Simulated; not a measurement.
# WS2 monolayer (2H): phonon inputs changed

Wanted: the effect of changed and faulty phonon settings on WS2 monolayer (2H).

Main program and level: unnamed code; DFT PBEsol, scalar-relativistic, plane waves, PAW.

## Step 1: Starting point

The cell holds 3 atoms: 1 W and 2 S. Cell: a = 3.146 Å, b = 3.146 Å, c = 30.000 Å, α = 90.0°, β = 90.0°, γ = 120.0°. Vacuum lies along c.

## Step 2: Zone-centre response

The cell comes from relaxations at this level that are not shown. The zone centre comes first: it holds the modes that light can see, as far as symmetry allows. The response to a homogeneous field gives the Born charges and the dielectric tensor, and its change with displacement the Raman tensors.

File input.yaml:

```yaml
crystal:
  lattice:
    - [3.1456668294, 0.0, 0.0]
    - [-1.5728334147, 2.7242273861, 0.0]
    - [0.0, 0.0, 30.0]
  atoms:
    - { symbol: W, position: [0.3333333333, 0.6666666667, 0.3333333333] }
    - { symbol: S, position: [0.6666666667, 0.3333333333, 0.3855613027] }
    - { symbol: S, position: [0.6666666667, 0.3333333333, 0.281105364] }
  periodic: [true, true, false]
kpoints:
  mp_grid: { grid: [12, 12, 1] }
hamiltonian:
  xc: pbesol
scf:
  occupations: { method: fixed }
output:
  eigenvalues: true
phonons:
  method: dfpt
  dielectric: true
  raman: true
```

Run with:

```bash
$ dft run input.yaml --threads 8 --pin off --max-ram 14336MiB --backend cpu --events-out ev --progress --plain --runs-dir out
```

Numbers of over 12 decimals in the logs are rounded to 6 here.

The log of the run:

```text
Warning: phonons.dielectric: true without phonons.rigid_motions: the static dielectric tensor ε⁰ will be withheld (ε∞, Z* and the rows of modes are given); for a crystal or a slab, whose only rigid motions are the translations, set phonons.rigid_motions: translations
Engine: dft, aarch64-unknown-linux-gnu
Pseudopotentials: kind: paw
Pseudopotential: W, paw, valence charge 14, recommended cutoff 420 eV (normal), W.paw
Pseudopotential: S, paw, valence charge 6, recommended cutoff 420 eV (normal), S.paw
Functional definition: PBEsol
  exchange = pbesol_x
  correlation = pbesol_c
Crystal: 3 atoms, lattice volume = 257.085 Å³
Basis set: ecut = 420 eV, 4961 PW (Γ), exchange–correlation on 48×48×432 points (8 copies of the dense FFT grid, shifted against one another)
Bands: 17, of which v1, the nominal top of the filled ones, is band 13 counted from 1 (12 counted from 0)
Symmetry: 12 space group operations
k-points: 43 of 144 (irreducible under 2 space group operations, time reversal used)
Non-local potential: W, projectors of the file, l = 0: 3, l = 1: 2, l = 2: 2, l = 3: 1
Non-local potential: S, projectors of the file, l = 0: 2, l = 1: 2, l = 2: 2
PAW form: soft (Blöchl's): semilocal exchange-correlation on the pseudo side does not see the compensation charge
PAW frozen core: W, regenerated for the run's functional, and the local potential with it (the file was generated under x = pbe(κ = 0.804, μ = 0.219515), c = pbe(β = 0.066725))
PAW frozen core: S, regenerated for the run's functional, and the local potential with it (the file was generated under x = pbe(κ = 0.804, μ = 0.219515), c = pbe(β = 0.066725))
PAW one-centre angular grid: W, 590 points (default); XC on 64 Gauss nodes
PAW one-centre angular grid: S, 110 points (default); XC on 64 Gauss nodes
Initial density: superposition of atomic densities (neutral atoms: chi_scale 0, normalization atom), corrected by the library's trained network
Initial wavefunctions: pseudopotential atomic-orbital guess
Functional: x = pbesol(κ = 0.804, μ = 0.123457), c = pbesol(β = 0.046)
SCF iter   1: F=—  HF=-12029.063177 eV  |F-HF|=—  |Δ(HF+E_count)|=         —  Δρ=4.38e-3  dr2=1.17e-1  ethr=1.77e-3  ⟨swp⟩=8.2  Hψ=5093  notcnv=0  defer=81
preconditioner: auto → none  [insulator: Δε(μ)=1.917 eV  Ē_g=8.788 eV  n_scr=16 (ndim 8)  ℏωp=9.8 eV  f_vac=0.765  ε∞_Penn≈2.3]
SCF iter   2: F=—  HF=-12029.116033 eV  |F-HF|=—  |Δ(HF+E_count)|=   5.29e-2  Δρ=6.44e-3  dr2=4.02e-1  ethr=4.52e-4  ⟨swp⟩=5.1  Hψ=2329  notcnv=0  defer=82  recentre
SCF iter   3: F=—  HF=-12029.050936 eV  |F-HF|=—  |Δ(HF+E_count)|=   6.51e-2  Δρ=1.54e-3  dr2=4.10e-3  ethr=4.52e-4  ⟨swp⟩=4.5  Hψ=1514  notcnv=0  defer=86
SCF iter   4: F=—  HF=-12029.054486 eV  |F-HF|=—  |Δ(HF+E_count)|=   3.55e-3  Δρ=4.30e-4  dr2=3.22e-4  ethr=1.58e-5  ⟨swp⟩=4.1  Hψ=2249  notcnv=0  defer=86
SCF iter   5: F=—  HF=-12029.054612 eV  |F-HF|=—  |Δ(HF+E_count)|=   1.26e-4  Δρ=1.86e-4  dr2=4.81e-5  ethr=1.24e-6  ⟨swp⟩=3.3  Hψ=1614  notcnv=0  defer=86
SCF iter   6: F=—  HF=-12029.054644 eV  |F-HF|=—  |Δ(HF+E_count)|=   3.20e-5  Δρ=5.76e-5  dr2=1.03e-5  ethr=1.85e-7  ⟨swp⟩=3.1  Hψ=1612  notcnv=0  defer=86
SCF iter   7: F=—  HF=-12029.054646 eV  |F-HF|=—  |Δ(HF+E_count)|=   2.41e-6  Δρ=2.04e-5  dr2=1.04e-6  ethr=3.95e-8  ⟨swp⟩=3.8  Hψ=1668  notcnv=0  defer=84
SCF iter   8: F=—  HF=-12029.054638 eV  |F-HF|=—  |Δ(HF+E_count)|=   8.02e-6  Δρ=5.58e-6  dr2=7.63e-8  ethr=4.00e-9  ⟨swp⟩=3.4  Hψ=1756  notcnv=0  defer=80
SCF iter   9: F=—  HF=-12029.054638 eV  |F-HF|=—  |Δ(HF+E_count)|=   2.96e-8  Δρ=5.23e-7  dr2=8.37e-10  ethr=2.94e-10  ⟨swp⟩=3.5  Hψ=1724  notcnv=0  defer=80
SCF iter  10: F=-12029.054638 eV  HF=-12029.054638 eV  |F-HF|=6.73e-11  |Δ(HF+E_count)|=  6.24e-10  Δρ=7.44e-8  dr2=9.67e-12  ethr=1.00e-12  ⟨swp⟩=22.3  Hψ=9408  notcnv=0
SCF 1 converged in 10 iterations: F = -12029.054638 eV  dr2 = 9.67e-12
  greatest PAW one-centre occupation: 1.000 electrons in one spin orbital (limit 2), on the W atom at site 0 (counted from 0), in its partial waves of l = 0
DFPT response loops at Γ: preconditioner auto → none (the input reference at scf.mixing.eps_inf says where Resta's filter doesn't serve); β = 0.50; Broyden in place of MSR1
── the response to a field inside a basis, on 18×18×2 k-points: an SCF that follows is theirs, and a resumed run solves both again ──
Bands: 14, of which v1, the nominal top of the filled ones, is band 13 counted from 1 (12 counted from 0)
k-points: 90
Initial density: handed on by an earlier stage of this run
Initial wavefunctions: pseudopotential atomic-orbital guess (no wavefunctions were taken with the density)
Eigensolver: Dense (90 Hₖ)
SCF iter   1: F=—  HF=-12029.048026 eV  |F-HF|=—  |Δ(HF+E_count)|=         —  Δρ=8.67e-5  dr2=3.97e-6  ethr=1.00e-1
preconditioner: auto → none  [insulator: Δε(μ)=1.973 eV  Ē_g=7.893 eV  n_scr=16 (ndim 8)  ℏωp=9.8 eV  f_vac=0.766  ε∞_Penn≈2.5]
SCF iter   2: F=—  HF=-12029.048027 eV  |F-HF|=—  |Δ(HF+E_count)|=   1.27e-6  Δρ=4.25e-5  dr2=1.05e-6  ethr=1.53e-8
SCF iter   3: F=—  HF=-12029.048029 eV  |F-HF|=—  |Δ(HF+E_count)|=   1.43e-6  Δρ=2.49e-5  dr2=6.06e-6  ethr=4.04e-9  recentre
SCF iter   4: F=—  HF=-12029.048028 eV  |F-HF|=—  |Δ(HF+E_count)|=   9.58e-7  Δρ=1.99e-6  dr2=3.66e-9  ethr=4.04e-9
SCF iter   5: F=-12029.048028 eV  HF=-12029.048028 eV  |F-HF|=5.46e-11  |Δ(HF+E_count)|=  8.86e-10  Δρ=2.11e-7  dr2=9.12e-11  ethr=1.41e-11
SCF 1 converged in 5 iterations: F = -12029.048028 eV  dr2 = 9.12e-11
DFPT response loops at Γ: mixed as the last ones told, above
DFPT response loops at Γ: mixed as the last ones told, above
SCF converged after 10 iterations
Free energy (F): -12029.054638 eV
Harris-Foulkes:  -12029.054638 eV  (|F-HF|=6.73e-11)
Internal energy: -12029.054638 eV  (E = F + TS)
E sigma→0 (E₀):  -12029.054638 eV
Fermi energy:    -5.739785 eV
--- Per-component energies (eV) ---
  E_band       = -623.233663
  E_kinetic    = 666.962916
  E_local      = -44893.092082  (includes V_loc(G=0)·N_el)
  E_nonlocal   = 60.299850
  E_hartree    = 22047.444462
  E_xc         = -458.643798
  E_vxc        = -414.870585  (∫ρ·V_xc dr)
  E_paw        = -9604.534722  (= ΣΔE_a)
  E_vpaw       = -137.422591  (= ΣTr[D̂ρ^β])
  E_aug_tail   = -0.000066  (compensation charges beyond the density's cutoff)
  E_ewald      = 20152.163111
  E_core_change = 0.345691  (= ΣΔE_core)
  E_smearing   = -0.000000  (= −TS)
  E_closure    = 0.000000  (closes the sum)
  Σ components = -12029.054638   (vs F -12029.054638, Δ=0.00e0)
--- Band table (eV; the first three rows and the last of 43) ---
  k-point 0: bands = [... 9 lower, -7.9210, -7.3087, -7.3087, -5.8656, -2.7492, -2.7492, -2.5717, -2.5717]
  k-point 1: bands = [... 9 lower, -8.3147, -7.4982, -7.1239, -5.9145, -2.8848, -2.8604, -2.6825, -2.5254]
  k-point 2: bands = [... 9 lower, -8.1453, -7.9378, -7.1262, -6.1607, -3.3443, -2.9205, -2.8559, -2.0154]
  k-point 42: bands = [... 9 lower, -9.3555, -9.1167, -7.6559, -6.3492, -3.2481, -2.3046, -2.2815, -0.4717]
--- Phonons (Γ-DFPT): 4 representative perturbations + reference, on 43 of 144 k-points (Σ response iterations 22) ---
  k mesh reduced under 2 symmetry operations, with k and −k counted as one. Each operation leaves every solved perturbation unchanged. A smaller set is not considered because the run solves the response to a homogeneous field
  ASR residual: 1.257e-4 → 0.000e0 eV/Å²; symmetrization residual: 1.054e-5 eV/Å²
  ASR residual per site (eV/Å²): 1.26e-4 1.09e-4 1.09e-4
  Γ frequencies (cm⁻¹): 0.00 0.00 0.00 295.28 295.28 355.56 355.56 416.16 437.85
  ε∞ (high-frequency dielectric tensor):
        3.584677     0.000000    -0.000000
        0.000000     3.584677    -0.000000
       -0.000000    -0.000000     1.170111
  α∞ (the layer's polarisability for a field applied outside it; Å, Gaussian; ε∞ is over the cell's 30.000 Å):
        6.170462     0.000000    -0.000000
        0.000000     6.170462    -0.000000
       -0.000000    -0.000000     0.406111
  ε⁰ (static dielectric tensor): not given — the deck does not say what the cell's rigid motions are, and on a molecule in a box or a wire the rigid rotations would enter the sum over the modes at Γ. For a crystal or a slab, whose only rigid motions are the translations, set phonons.rigid_motions: translations.
  Born effective charges Z* (e; rows j = field, columns β = displacement):
    site 0:
        -0.64269   -0.00000    0.00000
        -0.00000   -0.64269   -0.00000
         0.00000   -0.00000   -0.06087
    site 1:
         0.32134    0.00000    0.00000
         0.00000    0.32134   -0.00000
        -0.00000   -0.00000    0.03044
    site 2:
         0.32134    0.00000   -0.00000
         0.00000    0.32134    0.00000
        -0.00000    0.00000    0.03044
  Z* charge neutrality: 7.304e-4 e pre-enforcement
  solved inside a basis spanned on kpoints, on 18×18×2 k-points transformed towards the longest dipole: ε∞ is read to err by 1.0e-2, Z* by 1.5e-2 e (field_mesh: kpoints solves on kpoints); Z* is corrected for what the basis lacks
  Raman tensors (in the event stream and the table raman_tensors.tsv): an entry may err by 2.7e-2 Å², one of the second-order susceptibility by 6.8e-3 pm/V (basis, points and sum rule); their sum over the sites missed zero by 5.131e-5 Å² ahead of its enforcement
  optical modes at Γ without the LO–TO term, one row a degenerate level:
      ω (cm⁻¹)  modes    IR ((D/Å)²/amu)  static Raman (Å⁴/amu)  depolarisation
        295.28      2             0.0000                 0.0119           0.750
        355.56      2             0.4009               275.6450           0.750
        416.16      1             0.0000                57.2662           0.093
        437.85      1             0.0018                 0.0000               —
```

It took 2.6 min on 8 threads of Arm Neoverse V1, shared host; peak memory 3 GiB; 20 min of CPU time.

The column dr2 measures how far the density is from self-consistency, as an energy; F and HF (Harris–Foulkes) agree once it is small.

Numbers from this step:

```
gap on the k-mesh                                       : 1.936 eV
sum-rule residual before enforcement                    : 1.26e-4 eV/Å²
miss of the charge sum rule                             : 7.30e-4 e
estimated error of the dielectric tensor                : 0.01008
estimated error of the Born charges                     : 0.01486 e
point group                                             : -6m2
area per atom                                           : 2.857 Å²
highest optical mode at the zone centre (no LO-TO term) : 437.9 cm⁻¹
lowest optical zone-centre mode                         : 295.3 cm⁻¹
largest Born charge (third of the trace)                : -0.4488 e
```

Without the LO-TO term. Patterns of degenerate modes are one choice out of their space. Modes at Γ, with each element's share of the kinetic energy:

```csv
mode,frequency (cm⁻¹),symmetry,W %,S %
1,0.0,acoustic,74,26
2,0.0,acoustic,74,26
3,0.0,acoustic,74,26
4,295.3,E'',0,100
5,295.3,E'',0,100
6,355.6,E',26,74
7,355.6,E',26,74
8,416.2,A1',0,100
9,437.9,A2'',26,74
```

Displacements in mode 4 (295.3 cm⁻¹), the largest set to 1:
```
W1   0.00  0.00  0.00
S2  -0.61  1.00  0.00
S3   0.61 -1.00  0.00
```

Displacements in mode 9 (437.9 cm⁻¹), the largest set to 1:
```
W1   0.00  0.00 -0.35
S2   0.00  0.00  1.00
S3   0.00  0.00  1.00
```

Before it was imposed, the acoustic sum rule was missed by 1.3e-4 eV/Å² and the charge sum rule by 7.3e-4 e. Small misses are needed for a sound result but don't prove that mesh and cutoff are converged. The lowest optical mode is real, 295 cm⁻¹.

## Step 3: Phonons on a q mesh

Stability and thermal properties need the whole zone. Linear response on a 6×6×1 q mesh gives force constants as far as a supercell of that size would, and the tensors from the zone-centre run are typed in so that the long-range dipole term is interpolated apart.

input.yaml, the sections that differ from step 2:

```yaml
phonons:
  method: dfpt
  qmesh: [6, 6, 1]
  temperatures: { t_max: 1000, t_step: 50 }
  qpath:
    path:
      - [0.0, 0.0, 0.0]
      - [0.5, 0.0, 0.0]
      - [0.33333333, 0.33333333, 0.0]
      - [0.0, 0.0, 0.0]
    npoints: 10
  isolated: true
  non_analytic_term:
    high_frequency_dielectric_tensor: [[3.5847, 0.0, 0.0], [0.0, 3.5847, 0.0], [0.0, 0.0, 1.1701]]
    born_effective_charges:
      - { species: W, tensor: [[-0.6427, 0.0, 0.0], [0.0, -0.6427, 0.0], [0.0, 0.0, -0.0609]] }
      - { species: S, tensor: [[0.3213, 0.0, 0.0], [0.0, 0.3213, 0.0], [0.0, 0.0, 0.0304]] }
      - { species: S, tensor: [[0.3213, 0.0, 0.0], [0.0, 0.3213, 0.0], [0.0, 0.0, 0.0304]] }
    source: "zone-centre run at this cell"
# crystal, kpoints, hamiltonian, scf, output: as in step 2
```

The log of the run:

```text
Warning: phonons: the dynamical matrix that this run interpolates holds no multipole term above the dipole-dipole one, and a site of this crystal is no centre of inversion, so its interpolated transverse optical and acoustic branches and sound speeds can stay off near Gamma, and the density of states and the thermodynamics with them. What a run solves at a wave vector of phonons.qpoints, Gamma apart, where the deck admits one, is free of this, and under fd what a larger phonons.supercell samples
[...]
Crystal: 3 atoms, lattice volume = 257.085 Å³
Basis set: ecut = 420 eV, 4961 PW (Γ), exchange–correlation on 48×48×432 points (8 copies of the dense FFT grid, shifted against one another)
Bands: 17, of which v1, the nominal top of the filled ones, is band 13 counted from 1 (12 counted from 0)
Symmetry: 12 space group operations
k-points: 19 of 144 (time reversal used)
[...]
SCF iter   1: F=—  HF=-12029.063171 eV  |F-HF|=—  |Δ(HF+E_count)|=         —  Δρ=4.39e-3  dr2=1.17e-1  ethr=1.77e-3  ⟨swp⟩=8.1  Hψ=2253  notcnv=0  defer=36
[...]
SCF iter  10: F=-12029.054638 eV  HF=-12029.054638 eV  |F-HF|=3.27e-11  |Δ(HF+E_count)|=  7.84e-10  Δρ=6.85e-8  dr2=8.74e-12  ethr=1.00e-12  ⟨swp⟩=18.3  Hψ=4185  notcnv=0
SCF 1 converged in 10 iterations: F = -12029.054638 eV  dr2 = 8.74e-12
[...]
NSCF: frozen V_eff on 19 k-points
[...]
DFPT response loops at q = (0, 0, 0) (fractional): preconditioner auto → none (the input reference at scf.mixing.eps_inf says where Resta's filter doesn't serve); β = 0.50; Broyden in place of MSR1
[...]
SCF converged after 10 iterations
Free energy (F): -12029.054638 eV
[...]
Internal energy: -12029.054638 eV  (E = F + TS)
E sigma→0 (E₀):  -12029.054638 eV
Fermi energy:    -5.739784 eV
[...]
--- Band table (eV; the first three rows and the last of 19) ---
  k-point 0: bands = [... 9 lower, -7.9210, -7.3087, -7.3087, -5.8656, -2.7492, -2.7492, -2.5717, -2.5717]
  k-point 1: bands = [... 9 lower, -8.3147, -7.4982, -7.1239, -5.9145, -2.8848, -2.8604, -2.6825, -2.5254]
  k-point 2: bands = [... 9 lower, -8.1453, -7.9378, -7.1262, -6.1607, -3.3443, -2.9205, -2.8559, -2.0154]
  k-point 18: bands = [... 9 lower, -9.6373, -9.0475, -8.1386, -5.7398, -3.8033, -2.4359, -1.5749, 0.0271]
--- Phonons (Γ-DFPT): 4 representative perturbations + reference (Σ response iterations 19) ---
  ASR residual: 1.005e-4 → 0.000e0 eV/Å²; symmetrization residual: 8.083e-6 eV/Å²
  ASR residual per site (eV/Å²): 6.83e-5 1.00e-4 1.00e-4
  Γ frequencies (cm⁻¹): 0.00 0.00 0.00 295.28 295.28 355.56 355.56 416.16 437.85
--- Phonons (arbitrary-q DFPT): 7 irreducible q on the 6×6×1 mesh ---
  q = [0.0000, 0.0000, 0.0000] (star 1, of the zone-centre solve; hermiticity 4.82e-7, symmetrization 3.40e-13): -0.00 0.00 0.00 295.28 295.28 355.56 355.56 416.16 437.85
  q = [0.0000, 0.1667, 0.0000] (star 6, 6 solved perturbations on 78 of 144 k-point pairs; hermiticity 4.85e-7, symmetrization 1.45e-9): 39.18 69.47 106.35 303.23 316.82 352.31 354.54 412.26 417.09
[...]
q = [0.1667, 0.1667, 0.0000] (star 6, 4 solved perturbations in 444 linear systems a pass and spin channel, the states on 144 of 144 k-point pairs; hermiticity 4.72e-7, symmetrization 2.76e-10): 89.55 118.48 149.05 315.99 339.41 348.45 354.75 386.52 407.44
[...]
sum rule: each row above includes the acoustic sum rule's correction from the zone centre's row sums; it moved no ω² by more than (0.92 cm⁻¹)²
  mesh force constants: q→R imaginary residual 7.78e-19; ASR residual 1.005e-4 → 0.000e0 eV/Å²; symmetrization residual 3.908e-14 eV/Å²
  interpolated dispersion: 31 rows × 9 modes
  density of states and harmonic sums: on the 24×24×1 q-mesh, interpolated from the force constants of a 6×6×1 supercell (with the dipole–dipole term of supplied tensors)
  largest difference from the sums on the solved wave vectors: F 2.72e-2 eV, S 3.39e-5 and C_V 6.73e-6 eV/K
  zero-point energy: 0.156693 eV/cell   skipped modes (ω ≤ 0): 3   left out of the sums: 5.79e-4 of the cell's modes: C_V's classical limit lies that fraction below 3 k_B per atom; for a crystal, a wire or a layer, F and S can be off by more, and a phonons.interpolated_qmesh denser along its periods is the remedy for the sampling
```

The job ended after 3.7 min (8 threads; peak memory 1.9 GiB; 28 min of CPU time).

Numbers from this step:

* sum-rule residual before enforcement: 1.00e-4 eV/Å²
* lowest frequency on the path: 0 cm⁻¹
* highest frequency on the path or at a solved wavevector: 437.9 cm⁻¹
* mean frequency: 280.9 cm⁻¹
* lowest mode on the q mesh (acoustic modes at Γ apart): 39.18 cm⁻¹
* zero-point energy per atom: 52.23 meV
* heat capacity at 300 K: 21.09 J/(mol atoms K)
* vibrational entropy at 300 K: 22.99 J/(mol atoms K)
* edges of the widest gap between branches, on path and mesh: 183.7, 295.3 cm⁻¹

Frequencies (cm⁻¹) solved at each irreducible wavevector; negative means imaginary. Frequencies by wavevector, by row:

```csv
q in reciprocal lattice units,star,mode 1,mode 2,mode 3,mode 4,mode 5,mode 6,mode 7,mode 8,mode 9
0 0 0,1,0,0,0,295.3,295.3,355.6,355.6,416.2,437.9
0 0.1667 0,6,39.2,69.5,106.3,303.2,316.8,352.3,354.5,412.3,417.1
0 0.3333 0,6,108.8,116.2,165.2,315.6,345.3,347.4,358.8,376.4,407.4
0 -0.5 0,3,130.2,141.8,177.7,320.6,342.3,347.1,366.4,368.6,404.8
0.1667 0.1667 0,6,89.5,118.5,149.1,316,339.4,348.4,354.8,386.5,407.4
0.1667 0.3333 0,12,136,144.7,170.5,330.5,347.3,347.8,360.4,364.5,400
0.3333 0.3333 0,2,143.9,147.1,183.7,337.3,349.2,352,357.1,361.3,392.4
```

Symmetry leaves 7 wavevectors to solve. The lowest mode among them, the acoustic zeros apart, lies at q = (0, 0.167, 0) and is real, 39.2 cm⁻¹.

## Step 4: Test: finite displacements in the unit cell alone

The change under test: finite displacements in the unit cell alone. Against the base run the input also has no typed dielectric and Born tensors and a cap on SCF iterations.

input.yaml, the sections that differ from step 3:

```yaml
scf:
  occupations: { method: fixed }
  max_iter: 60
phonons:
  method: fd
# crystal, kpoints, hamiltonian, output: as in step 3
```

The log of the run:

```text
Error: invalid value for `phonons.supercell`: required by the finite-displacement method on a deck with neither qmesh nor qpoints — the diagonal repeat sets the real-space truncation of the force constants; set supercell: [n1, n2, n3], or qmesh: [n1, n2, n3] to solve the wavevectors of that mesh each in its own smallest supercell, or method: dfpt for the supercell-free response
```

Wall time 0.01 s (8 threads); peak memory 0.08 GiB.

The program refused the input before any cycle.

The program's message: “Error: invalid value for `phonons.supercell`: required by the finite-displacement method on a deck with neither qmesh nor qpoints — the diagonal repeat sets the real-space truncation of the force cons …”

The fault put into the input: finite displacements without a supercell.

(Part 1 of 2 ends here.)

[Logs are printed without paths, hosts, clocks, repeated set-up lines and the standing remarks that a program may print on its own settings, such as how far it seeks lower states.]

[Hosts, paths, dates, database ids (printed as entryN), source tags and the programs' standing remarks are cut or masked in the printed files.]
